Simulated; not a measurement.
# Static equation of state of antifluorite-type Na2S, size series (96 atoms)

The cell holds 96 atoms: 32 S and 64 Na. Cell: a = 13.138 Å, b = 13.137 Å, c = 13.137 Å, α = 90.0°, β = 90.0°, γ = 90.0°. It derives from Na2S (antifluorite-type), repeated 2×2×2. The starting structure: Antifluorite-type Na2S (a = 6.54 Å), 2 x 2 x 2 conventional cells; every coordinate displaced by a Gaussian of 0.03 Å.

Calculated with an electronic-structure code: Kohn-Sham DFT, PBE, PAW (set soft_2), plane waves; cutoff 420 eV, Γ point, fixed occupations. Cell and atoms were relaxed first, to V0 = 23.617 Å³ an atom at a residual P0 = -0.001 GPa. The cell was then scaled evenly, and the atoms were relaxed at each volume.

```
volume (Å³/atom)  pressure (GPa)
          21.256           3.709
          22.200               ?
          22.909          0.9119
          24.326         -0.7814
          25.034          -1.447
```

Task: Fit the third-order Birch–Murnaghan equation to the rows given and interpolate to the withheld row.

**Working.**

Take the Eulerian strain f = ½[(V0/V)^(2/3) − 1] and the normalised pressure F = (P − P0) / [3f(1 + 2f)^(5/2)]. The third-order Birch–Murnaghan equation is then the line F = B0 + (3/2)B0(B′ − 4) f, so u = f and v = F.

```
      u = f  v = F (GPa)
  0.0363829      28.5114
  0.0102570      28.1916
-0.00975654      28.0157
 -0.0190503      27.8832
```

With n = 4: mean u = 0.00445827, mean v = 28.1505, Σ(u − ū)² = 0.0018075, Σ(u − ū)(v − v̄) = 0.019961. Slope b = 0.019961 / 0.0018075 = 11.043; intercept a = v̄ − b ū = 28.101.

So B0 = a = 28.1 GPa and B′ = 4 + 2b/(3a) = 4.26. At the withheld volume f = 0.02106, F = a + b f = 28.33 GPa, and P = P0 + 3f(1 + 2f)^(5/2) F.

Prediction at 22.200: 1.984 GPa. The run gave 1.982 GPa, so the fit is high by 0.0011 GPa (0.055 % of the value).

B′ = 4.3 lies in the range of 3 to 6 that is common for dense crystals. Among the rows given, the largest miss of the fit is at 21.256, by 0.0011 GPa (0.021 % of the range of the table).

Limits: Static cells at zero temperature; the cell shape is held. The program notes that the SCF threshold of these relaxations is loose for the stress. Only the Γ point is sampled, in a cell whose shortest periodic width is 13 Å.

Measured cost of this study's runs, whether or not they are used above (PBE, Na2S, 96 atoms, k-mesh 1×1×1, cutoff 420 eV), all on 4 threads of Arm Neoverse V2, shared host:

| run | runs | wall time |
| --- | --- | --- |
| SCF and DOS | 1 | 35 s |
| relaxation of atoms | 5 | 43 to 55 s each |

[Logs are printed without paths, hosts, clocks, repeated set-up lines and the standing remarks that a program may print on its own settings, such as how far it seeks lower states.]

[Hosts, paths, dates, database ids (printed as entryN), source tags and the programs' standing remarks are cut or masked in the printed files.]
